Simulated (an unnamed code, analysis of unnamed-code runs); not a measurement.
# Li5NbO5 (C2/m), nudged elastic band: V_Li hop (2.6 Å) (q = 0), part 2 of 4

Wanted: path and barrier of a jump of Li in Li5NbO5 (C2/m) at charge 0. The case: V_Li hop (2.6 Å), in a cell of 88 host atoms with 1 Li taken out.

unnamed code; plane-wave PAW DFT, PBEsol; nudged elastic band between two relaxed defect structures.

So far: Starting point; Relaxation of the start point, charge 0.

### Step 3. Relaxation of the end point, charge 0

Level of this step: plane-wave PAW DFT, PBEsol; relaxation of all atoms of a defect supercell (unnamed code).

The end point is relaxed in the same cell and settings, so that the two energies compare. Atoms more than 3.2 Å from the middle of the hop start where the first relaxation left them, the nearer ones on or close to their ideal places, with small random displacements.

q0_M1.end/input.yaml

```yaml
crystal:
  lattice:
    - [9.64854378, -4.00795932, 0.00669279]
    - [9.64854378, 4.00795932, 0.00669279]
    - [-3.7205883, 0.0, 10.93780668]
  atoms:
    - { symbol: Li, position: [0.35408392, 0.35258347, 0.16761109] }
    - { symbol: Li, position: [0.00298998, -0.00219409, 0.24905537] }
[... 4 atom lines left out ...]
    - { symbol: O, position: [0.42117347, 0.42117347, 0.34089219] }
[... 3 atom lines left out ...]
    - { symbol: Li, position: [0.35558637, 0.35558637, 0.67163026] }
[... 5 atom lines left out ...]
    - { symbol: O, position: [0.42680537, 0.42680537, 0.58691874] }
[... 1 atom line left out ...]
    - { symbol: O, position: [0.25, 0.25, 0.5] }
[... 6 atom lines left out ...]
    - { symbol: Li, position: [0.14441363, 0.64441363, 0.32836974] }
[... 5 atom lines left out ...]
    - { symbol: O, position: [0.07319463, 0.57319463, 0.41308126] }
[... 3 atom lines left out ...]
    - { symbol: Li, position: [0.346142, 0.346142, 0.429876] }
[... 1 atom line left out ...]
    - { symbol: Nb, position: [0.0, 0.5, 0.5] }
[... 2 atom lines left out ...]
    - { symbol: O, position: [0.25, 0.75, 0.5] }
    - { symbol: O, position: [0.07882653, 0.57882653, 0.65910781] }
[... 24 atom lines left out ...]
    - { symbol: Li, position: [0.8452938, 0.8452938, 0.43105463] }
[... 14 atom lines left out ...]
    - { symbol: Nb, position: [0.5, 0.5, 0.5] }
[... 4 atom lines left out ...]
    - { symbol: O, position: [0.57432237, 0.5737658, 0.91328886] }
basis:
  ecutwfc: 420
  xc_grid: 2
hamiltonian:
  xc: pbesol
kpoints:
  mp_grid: { grid: [1, 1, 1], shift: [0.25, 0.25, 0.25] }
magnetization:
  spin_polarized: true
  initial_magnetization: 1
  spin_locking: { lock_magnetization: hard }
scf:
  occupations: { method: fixed }
  max_iter: 150
output:
  forces: true
relax:
  f_tol: 0.02
  max_steps: 70
  random_displacement: { amplitude: 0.01, seed: 6597 }
```

Run with:

```sh
dft run input.yaml --threads 32 --pin off --max-ram 84787MiB --backend cuda --events-out ev --progress --plain --runs-dir out --max-vram 78GiB
```

Numbers of over 12 decimals in the logs are rounded to 6 here.

The log of the run:

```text
[...]
Crystal: 87 atoms, lattice volume = 846.151 Å³
Basis set: ecut = 420 eV, 16581 PW (Γ), exchange–correlation on 144×144×160 points (8 copies of the dense FFT grid, shifted against one another)
Bands: 318, of which v1, the nominal top of the filled ones, is band 231 counted from 1 (230 counted from 0)
Symmetry: 1 space group operations
k-points: 1
[...]
Starting moments: Σ|m| = 1 μB on 87 of 87 sites
[...]
SCF iter   1: F=—  HF=-66422.087779 eV  |F-HF|=—  |Δ(HF+E_count)|=         —  Δρ=3.76e-2 (↑3.35e-2 ↓3.76e-2)  dr2=5.81e1  dr2_m=4.61e-1  M=1.000 μB ∫|m|=1.043 μB  β_m=0.30  ethr=3.10e-3  ⟨swp⟩=5.0  Hψ=1716  notcnv=0  defer=162
[...]
SCF iter   2: F=—  HF=-66412.896023 eV  |F-HF|=—  |Δ(HF+E_count)|=    9.19e0  Δρ=2.65e-2 (↑2.11e-2 ↓2.65e-2)  dr2=1.98e1  dr2_m=4.22e-1  M=1.000 μB ∫|m|=1.081 μB  β_m=0.41  ethr=3.10e-3  ⟨swp⟩=2.0  Hψ=861  notcnv=0  defer=162
[...]
- { symbol: O, position: [0.257075, 0.762517, 0.490160] }
    - { symbol: O, position: [0.075215, 0.575138, 0.665724] }
    - { symbol: O, position: [0.072389, 0.573294, 0.914418] }
    - { symbol: Li, position: [0.855435, 0.357545, 0.173086] }
    - { symbol: Li, position: [0.842081, 0.346605, 0.432201] }
    - { symbol: Li, position: [0.497348, 0.001291, 0.251461] }
[...]
- { symbol: Nb, position: [0.513117, -0.011345, 0.000852] }
    - { symbol: O, position: [0.925781, 0.426018, 0.086510] }
[...]
- { symbol: Nb, position: [0.511519, -0.010646, 0.501699] }
[...]
- { symbol: Nb, position: [0.489898, 0.512275, 0.001199] }
[...]
- { symbol: Li, position: [0.849792, 0.845780, 0.930198] }
    - { symbol: Li, position: [0.499325, 0.500022, 0.750570] }
    - { symbol: Li, position: [0.655271, 0.651523, 0.565827] }
    - { symbol: Li, position: [0.645529, 0.644374, 0.828801] }
    - { symbol: Nb, position: [0.487504, 0.508493, 0.501878] }
[...]
- { symbol: O, position: [0.922480, 0.920532, 0.840037] }
    - { symbol: O, position: [0.749145, 0.743629, 0.492335] }
    - { symbol: O, position: [0.576066, 0.579040, 0.659173] }
    - { symbol: O, position: [0.572804, 0.573012, 0.913380] }
```

Elapsed: 24 s, on 1 × NVIDIA GB200 with 32 threads of Arm Neoverse V2, shared host; peak memory 1.6 GiB.

Relaxation path:

```
step  energy less that of the first step (eV)  largest force component (eV/Å)
   1                                   0.0000                          2.0427
   9                                  -1.0240                          0.0328
  17                                  -1.0489                          0.1032
  24                                  -1.0528                          0.0183
```

The atoms that moved most (Å, from the sites as typed, ahead of the random displacement):

```
atom      dx      dy      dz  length
 O63   0.158  -0.010  -0.214   0.266
 O85   0.153  -0.011  -0.213   0.263
 O41   0.224   0.022  -0.107   0.249
  O8  -0.238  -0.002  -0.056   0.244
 O30  -0.238  -0.002  -0.053   0.244
 O52  -0.217  -0.004  -0.041   0.221
 O74  -0.215  -0.004  -0.043   0.220
 O83   0.013   0.166   0.023   0.168
```

Neighbours of Li36 at the end:

```
atom  distance (Å)
 O17         1.982
  O7         2.030
 O32         2.060
 O54         2.063
 O19         2.213
Li58         2.584
Li26         2.625
Li48         2.670
Li11         2.704
```

Numbers from this step:

| Quantity | Value |
| --- | --- |
| free energy | -66410.2885 eV |
| total moment | 1 μB |
| integral of the absolute spin density | 1.183 μB |
| spin contamination | 0.002822 |
| r.m.s. move of the farther half of the atoms | 0.05377 Å |
| largest move from the ideal geometry of this structure, a common shift of the far atoms taken out | 0.2490 Å |

The relaxation gained 1.053 eV and ended with a largest force component of 0.018 eV/Å. The end lies within 1 meV of the start.

### Step 4. Nudged elastic band, charge 0

5 movable images are laid between the ends on a pair-potential path, which keeps atoms from colliding in the first guess. Each image feels the true force across the path and a spring force along it. The highest image is set to climb to the top of the path.

This step: plane-wave PAW DFT, PBEsol; nudged elastic band between two relaxed defect structures.

q0_M1.neb/input.yaml

```yaml
crystal:
  lattice:
    - [9.64854378, -4.00795932, 0.00669279]
    - [9.64854378, 4.00795932, 0.00669279]
    - [-3.7205883, 0.0, 10.93780668]
  atoms:
    - { symbol: Li, position: [0.35417729, 0.3528254, 0.16746947] }
    - { symbol: Li, position: [0.00308335, -0.00195215, 0.24891375] }
    - { symbol: Li, position: [0.1542375, 0.15035429, 0.07011054] }
    - { symbol: Li, position: [0.14545095, 0.14250681, 0.32986755] }
    - { symbol: Nb, position: [-0.01292068, 0.01135396, -0.00118759] }
    - { symbol: O, position: [0.42775621, 0.42679829, 0.08524505] }
    - { symbol: O, position: [0.42495264, 0.42491676, 0.33387215] }
    - { symbol: O, position: [0.25905534, 0.25603857, 0.00358561] }
    - { symbol: O, position: [0.07842651, 0.07786717, 0.15940948] }
    - { symbol: O, position: [0.07362602, 0.07150563, 0.41225489] }
    - { symbol: Li, position: [0.35941182, 0.35695408, 0.66971587] }
    - { symbol: Li, position: [0.34579546, 0.34265552, 0.93041219] }
    - { symbol: Li, position: [0.00263926, -0.0013216, 0.74817391] }
    - { symbol: Li, position: [0.15521222, 0.15303911, 0.57106076] }
    - { symbol: Li, position: [0.14310515, 0.14030633, 0.82476394] }
    - { symbol: Nb, position: [-0.01114324, 0.01040951, 0.49794807] }
    - { symbol: O, position: [0.43511827, 0.43255185, 0.59407533] }
    - { symbol: O, position: [0.42228003, 0.42183406, 0.8413905] }
    - { symbol: O, position: [0.24302258, 0.23743377, 0.50937951] }
    - { symbol: O, position: [0.07910351, 0.07799132, 0.65916244] }
    - { symbol: O, position: [0.07340432, 0.07284559, 0.91230541] }
    - { symbol: Li, position: [0.35346991, 0.85697704, 0.17091799] }
    - { symbol: Li, position: [0.34587264, 0.84696461, 0.43418117] }
    - { symbol: Li, position: [0.00110297, 0.49987814, 0.24905542] }
    - { symbol: Li, position: [0.14966858, 0.65492565, 0.06946622] }
    - { symbol: Li, position: [0.1447517, 0.63669245, 0.325571] }
    - { symbol: Nb, position: [0.01034089, 0.48768013, -0.00158808] }
    - { symbol: O, position: [0.4259851, 0.92857504, 0.08647122] }
    - { symbol: O, position: [0.42109723, 0.92407216, 0.3404502] }
    - { symbol: O, position: [0.25411551, 0.75762945, 0.00082944] }
    - { symbol: O, position: [0.07834487, 0.57871644, 0.15953956] }
    - { symbol: O, position: [0.05451759, 0.58884412, 0.41268614] }
    - { symbol: Li, position: [0.35366016, 0.85327893, 0.66919667] }
    - { symbol: Li, position: [0.34211667, 0.84674617, 0.93181165] }
    - { symbol: Li, position: [-0.00120012, 0.49977011, 0.74844957] }
    - { symbol: Li, position: [0.15869899, 0.65163192, 0.56614615] }
    - { symbol: Li, position: [0.14162689, 0.64421376, 0.82557911] }
    - { symbol: Nb, position: [0.01267614, 0.49152999, 0.49776741] }
    - { symbol: O, position: [0.42819424, 0.92376081, 0.58935496] }
    - { symbol: O, position: [0.41907988, 0.9232138, 0.84235677] }
    - { symbol: O, position: [0.25243288, 0.75332854, 0.50611892] }
    - { symbol: O, position: [0.08460983, 0.576332, 0.65634934] }
    - { symbol: O, position: [0.07226155, 0.57335578, 0.91090521] }
    - { symbol: Li, position: [0.85473005, 0.35569295, 0.17089226] }
    - { symbol: Li, position: [0.84500692, 0.34844159, 0.43379578] }
    - { symbol: Li, position: [0.49628418, 0.0050263, 0.2490179] }
    - { symbol: Li, position: [0.6504276, 0.1542642, 0.06946106] }
    - { symbol: Li, position: [0.63278097, 0.14869404, 0.32563645] }
    - { symbol: Nb, position: [0.50980686, -0.01166347, -0.0014177] }
    - { symbol: O, position: [0.9274056, 0.42698121, 0.08627082] }
    - { symbol: O, position: [0.92406353, 0.42097235, 0.34045636] }
    - { symbol: O, position: [0.75374259, 0.25779509, 0.00067397] }
    - { symbol: O, position: [0.57768544, 0.07953285, 0.15958827] }
    - { symbol: O, position: [0.59144494, 0.05270043, 0.41216475] }
    - { symbol: Li, position: [0.85080154, 0.35709968, 0.66876303] }
    - { symbol: Li, position: [0.84290686, 0.34578061, 0.93163855] }
    - { symbol: Li, position: [0.49658727, 0.00151566, 0.7487465] }
    - { symbol: Li, position: [0.6470689, 0.16293235, 0.56541355] }
    - { symbol: Li, position: [0.6409483, 0.14482049, 0.82535494] }
    - { symbol: Nb, position: [0.50910963, -0.00455011, 0.49746273] }
    - { symbol: O, position: [0.92680866, 0.42610639, 0.58882807] }
    - { symbol: O, position: [0.92165419, 0.42038301, 0.84195302] }
    - { symbol: O, position: [0.75086907, 0.2561597, 0.50728308] }
    - { symbol: O, position: [0.57606054, 0.08479965, 0.65602325] }
    - { symbol: O, position: [0.57261753, 0.07304956, 0.91090418] }
    - { symbol: Li, position: [0.85529424, 0.85341876, 0.16949377] }
    - { symbol: Li, position: [0.85113365, 0.84744902, 0.42775345] }
    - { symbol: Li, position: [0.50541774, 0.49990578, 0.24795398] }
    - { symbol: Li, position: [0.65552907, 0.65127691, 0.07055105] }
    - { symbol: Li, position: [0.64648155, 0.6437337, 0.33029252] }
    - { symbol: Nb, position: [0.48740613, 0.51159458, -0.00039265] }
    - { symbol: O, position: [0.92741919, 0.92639419, 0.0855576] }
    - { symbol: O, position: [0.92248741, 0.92208761, 0.33994245] }
    - { symbol: O, position: [0.7578243, 0.75480199, 0.00274643] }
    - { symbol: O, position: [0.57933174, 0.57848288, 0.1601806] }
    - { symbol: O, position: [0.57507148, 0.57268025, 0.4134269] }
    - { symbol: Li, position: [0.85761466, 0.85468498, 0.66977788] }
    - { symbol: Li, position: [0.84568036, 0.84260932, 0.93066396] }
    - { symbol: Li, position: [0.5030711, 0.50056222, 0.75438202] }
    - { symbol: Li, position: [0.65821033, 0.65350375, 0.56740948] }
    - { symbol: Li, position: [0.64476492, 0.64247865, 0.82656373] }
    - { symbol: Nb, position: [0.48579402, 0.50635826, 0.49060093] }
    - { symbol: O, position: [0.92828837, 0.92582725, 0.58530143] }
    - { symbol: O, position: [0.92143587, 0.92065219, 0.84044993] }
    - { symbol: O, position: [0.74373106, 0.7409835, 0.51180268] }
    - { symbol: O, position: [0.57989489, 0.58253747, 0.65969208] }
    - { symbol: O, position: [0.57441574, 0.57400773, 0.91314725] }
basis:
  ecutwfc: 420
  xc_grid: 2
hamiltonian:
  xc: pbesol
kpoints:
  mp_grid: { grid: [1, 1, 1], shift: [0.25, 0.25, 0.25] }
magnetization:
  spin_polarized: true
  initial_magnetization: 1
  spin_locking: { lock_magnetization: hard }
scf:
  occupations: { method: fixed }
  max_iter: 150
output:
  forces: true
neb:
  images: 5
  f_tol: 0.04
  climbing: true
  initial_path: idpp
  max_iterations: 45
  order_check: false
  final_atoms:
    - { symbol: Li, position: [0.35856136, 0.35639847, 0.17424382] }
    - { symbol: Li, position: [0.00351412, -0.00100171, 0.25102253] }
[... 4 atom lines left out ...]
    - { symbol: O, position: [0.41564531, 0.42404634, 0.34342355] }
[... 3 atom lines left out ...]
    - { symbol: Li, position: [0.35537915, 0.36390102, 0.67424684] }
[... 5 atom lines left out ...]
    - { symbol: O, position: [0.44582703, 0.4114728, 0.58707401] }
[... 1 atom line left out ...]
    - { symbol: O, position: [0.24768674, 0.24697752, 0.49362142] }
[... 6 atom lines left out ...]
    - { symbol: Li, position: [0.14076137, 0.64358973, 0.33011957] }
[... 5 atom lines left out ...]
    - { symbol: O, position: [0.0650478, 0.56812315, 0.40578585] }
[... 3 atom lines left out ...]
    - { symbol: Li, position: [0.3416732, 0.34885347, 0.4335642] }
[... 1 atom line left out ...]
    - { symbol: Nb, position: [0.01456917, 0.49392715, 0.50901179] }
[... 2 atom lines left out ...]
    - { symbol: O, position: [0.2570392, 0.7630101, 0.49026336] }
    - { symbol: O, position: [0.07517979, 0.57563158, 0.66582726] }
[... 15 atom lines left out ...]
    - { symbol: Li, position: [0.6489735, 0.15294017, 0.57205349] }
[... 23 atom lines left out ...]
    - { symbol: Nb, position: [0.48746816, 0.50898652, 0.5019811] }
[... 4 atom lines left out ...]
    - { symbol: O, position: [0.57276885, 0.57350562, 0.91348311] }
```

The log of the run:

```text
[...]
Warning: neb: disabling space-group detection — the band's intermediate images generally break the endpoint symmetry, so the full k-mesh is solved, and no spatial operation symmetrises the density, except that a semilocal band can use its path's symmetry [...]
[...]
parallel-image band execution: 3 concurrent image workers
NEB image 0
[...]
Crystal: 87 atoms, lattice volume = 846.151 Å³
Basis set: ecut = 420 eV, 16581 PW (Γ), exchange–correlation on 144×144×160 points (8 copies of the dense FFT grid, shifted against one another)
Bands: 318, of which v1, the nominal top of the filled ones, is band 231 counted from 1 (230 counted from 0)
Symmetry: 1 space group operations
k-points: 1
[...]
Starting moments: Σ|m| = 1 μB on 87 of 87 sites
[...]
SCF iter   1: F=—  HF=-66423.013926 eV  |F-HF|=—  |Δ(HF+E_count)|=         —  Δρ=3.56e-2 (↑3.37e-2 ↓3.56e-2)  dr2=5.71e1  dr2_m=2.31e-1  M=1.000 μB ∫|m|=1.039 μB  β_m=0.30  ethr=3.10e-3  ⟨swp⟩=5.0  Hψ=1718  notcnv=0  defer=162
[...]
SCF iter   2: F=—  HF=-66413.784781 eV  |F-HF|=—  |Δ(HF+E_count)|=    9.23e0  Δρ=2.40e-2 (↑2.09e-2 ↓2.40e-2)  dr2=1.80e1  dr2_m=2.16e-1  M=1.000 μB ∫|m|=1.079 μB  β_m=0.43  ethr=3.10e-3  ⟨swp⟩=2.0  Hψ=862  notcnv=0  defer=162
[...]
SCF iter  20: F=-66410.288549 eV  HF=-66410.288549 eV  |F-HF|=4.07e-10  |Δ(HF+E_count)|=   8.28e-9  Δρ=7.06e-7 (↑3.58e-7 ↓7.06e-7)  dr2=9.12e-9  dr2_m=6.38e-10  M=1.000 μB ∫|m|=1.182 μB  ethr=1.53e-11  ⟨swp⟩=1.0  Hψ=1399  notcnv=0
SCF 1 converged in 20 iterations: F = -66410.288549 eV  dr2 = 9.12e-9
[...]
NSCF: frozen V_eff on 1 k-points
NEB image 6
[...]
SCF 2 converged in 21 iterations: F = -66410.288547 eV  dr2 = 2.73e-9
[...]
SCF 3 converged in 22 iterations: F = -66409.968855 eV  dr2 = 4.13e-9
[...]
SCF 8 converged in 14 iterations: F = -66410.077244 eV  dr2 = 2.32e-9
[...]
SCF 13 converged in 12 iterations: F = -66410.093697 eV  dr2 = 5.72e-9
[...]
SCF 18 converged in 13 iterations: F = -66410.113839 eV  dr2 = 4.53e-9
[...]
SCF 23 converged in 14 iterations: F = -66410.118550 eV  dr2 = 1.29e-9
[...]
SCF 28 converged in 12 iterations: F = -66410.126357 eV  dr2 = 6.39e-9
[...]
SCF 33 converged in 15 iterations: F = -66410.128562 eV  dr2 = 1.02e-9
[...]
SCF 38 converged in 14 iterations: F = -66410.133920 eV  dr2 = 2.34e-9
[...]
SCF 43 converged in 14 iterations: F = -66410.147561 eV  dr2 = 4.93e-9
[...]
SCF 48 converged in 14 iterations: F = -66410.159634 eV  dr2 = 2.80e-9
[...]
SCF 53 converged in 15 iterations: F = -66410.174449 eV  dr2 = 1.32e-9
[...]
SCF 58 converged in 15 iterations: F = -66410.200095 eV  dr2 = 2.77e-9
[...]
SCF 63 converged in 12 iterations: F = -66410.206464 eV  dr2 = 5.23e-9
[...]
SCF 68 converged in 14 iterations: F = -66410.176601 eV  dr2 = 1.13e-8
[...]
SCF 73 converged in 14 iterations: F = -66410.219998 eV  dr2 = 3.12e-9
[...]
SCF 78 converged in 15 iterations: F = -66410.207864 eV  dr2 = 7.00e-10
[...]
SCF 83 converged in 13 iterations: F = -66410.216747 eV  dr2 = 5.43e-9
[...]
SCF 88 converged in 11 iterations: F = -66410.217359 eV  dr2 = 2.22e-9
[...]
SCF 93 converged in 11 iterations: F = -66410.215631 eV  dr2 = 4.70e-9
[...]
SCF 98 converged in 11 iterations: F = -66410.214318 eV  dr2 = 4.18e-9
[...]
SCF 103 converged in 11 iterations: F = -66410.212184 eV  dr2 = 2.76e-9
[...]
SCF 108 converged in 9 iterations: F = -66410.211403 eV  dr2 = 1.60e-8
[...]
SCF 113 converged in 9 iterations: F = -66410.210347 eV  dr2 = 2.26e-8
[...]
SCF 118 converged in 16 iterations: F = -66410.288549 eV  dr2 = 8.95e-9
[...]
- { symbol: O, position: [0.078286, 0.579855, 0.155761] }
    - { symbol: O, position: [0.040009, 0.590218, 0.401383] }
    - { symbol: Li, position: [0.357518, 0.854519, 0.669048] }
    - { symbol: Li, position: [0.343783, 0.847019, 0.931479] }
    - { symbol: Li, position: [0.004836, 0.493218, 0.747021] }
    - { symbol: Li, position: [0.249504, 0.498502, 0.501123] }
    - { symbol: Li, position: [0.146568, 0.643985, 0.825589] }
    - { symbol: Nb, position: [-0.019924, 0.517097, 0.498838] }
    - { symbol: O, position: [0.422616, 0.932306, 0.588226] }
    - { symbol: O, position: [0.420487, 0.923196, 0.842173] }
    - { symbol: O, position: [0.265187, 0.754939, 0.502068] }
    - { symbol: O, position: [0.093430, 0.563351, 0.650756] }
    - { symbol: O, position: [0.072101, 0.571935, 0.909337] }
    - { symbol: Li, position: [0.854908, 0.356562, 0.171292] }
    - { symbol: Li, position: [0.847900, 0.341471, 0.430719] }
    - { symbol: Li, position: [0.500116, 0.002141, 0.250044] }
    - { symbol: Li, position: [0.652608, 0.156334, 0.070251] }
    - { symbol: Li, position: [0.637225, 0.147503, 0.330683] }
    - { symbol: Nb, position: [0.509336, -0.008988, -0.000444] }
    - { symbol: O, position: [0.926112, 0.426068, 0.084698] }
    - { symbol: O, position: [0.916497, 0.421226, 0.339119] }
    - { symbol: O, position: [0.747308, 0.249282, -0.006637] }
    - { symbol: O, position: [0.578001, 0.081652, 0.160663] }
    - { symbol: O, position: [0.588310, 0.054573, 0.413750] }
    - { symbol: Li, position: [0.858339, 0.353505, 0.670213] }
    - { symbol: Li, position: [0.843307, 0.346008, 0.930555] }
    - { symbol: Li, position: [0.498928, 0.002682, 0.747400] }
    - { symbol: Li, position: [0.651647, 0.150735, 0.569743] }
    - { symbol: Li, position: [0.646609, 0.144554, 0.829525] }
    - { symbol: Nb, position: [0.482686, 0.020047, 0.498245] }
    - { symbol: O, position: [0.925597, 0.425782, 0.587542] }
    - { symbol: O, position: [0.922150, 0.420292, 0.840342] }
    - { symbol: O, position: [0.762587, 0.253034, 0.488088] }
    - { symbol: O, position: [0.572209, 0.085315, 0.658438] }
    - { symbol: O, position: [0.572906, 0.073368, 0.913126] }
    - { symbol: Li, position: [0.854031, 0.855654, 0.170377] }
    - { symbol: Li, position: [0.848227, 0.849320, 0.430063] }
    - { symbol: Li, position: [0.495657, 0.506566, 0.252733] }
    - { symbol: Li, position: [0.657063, 0.654402, 0.068960] }
    - { symbol: Li, position: [0.640969, 0.646973, 0.328690] }
    - { symbol: Nb, position: [0.490901, 0.510452, 0.001956] }
    - { symbol: O, position: [0.927538, 0.926929, 0.086654] }
    - { symbol: O, position: [0.927396, 0.916007, 0.341573] }
    - { symbol: O, position: [0.752820, 0.750712, 0.006130] }
    - { symbol: O, position: [0.578152, 0.580027, 0.159213] }
    - { symbol: O, position: [0.575078, 0.574469, 0.412285] }
    - { symbol: Li, position: [0.862124, 0.852610, 0.668503] }
    - { symbol: Li, position: [0.847826, 0.843948, 0.929438] }
    - { symbol: Li, position: [0.503870, 0.503370, 0.753978] }
    - { symbol: Li, position: [0.651695, 0.659929, 0.569560] }
    - { symbol: Li, position: [0.645254, 0.644038, 0.828301] }
    - { symbol: Nb, position: [0.518195, 0.484592, 0.500972] }
    - { symbol: O, position: [0.911809, 0.945571, 0.585821] }
    - { symbol: O, position: [0.922367, 0.918533, 0.838926] }
    - { symbol: O, position: [0.738715, 0.749352, 0.514150] }
    - { symbol: O, position: [0.582359, 0.580249, 0.660748] }
    - { symbol: O, position: [0.574236, 0.574224, 0.914953] }
```

Wall time 78 s (1 × NVIDIA GB200 with 32 threads); peak memory 2.7 GiB.

In the SCF lines HF is the Harris–Foulkes energy and dr2 the Hartree energy of the density residual, in eV; the loop may stop once dr2 is under the threshold and the program's other checks hold. Hψ counts applications of the Hamiltonian.

(Part 2 of 4 ends here.)

[Logs are printed without paths, hosts, clocks, repeated set-up lines and the standing remarks that a program may print on its own settings, such as how far it seeks lower states.]

[Hosts, paths, dates, database ids (printed as entryN), source tags and the programs' standing remarks are cut or masked in the printed files.]
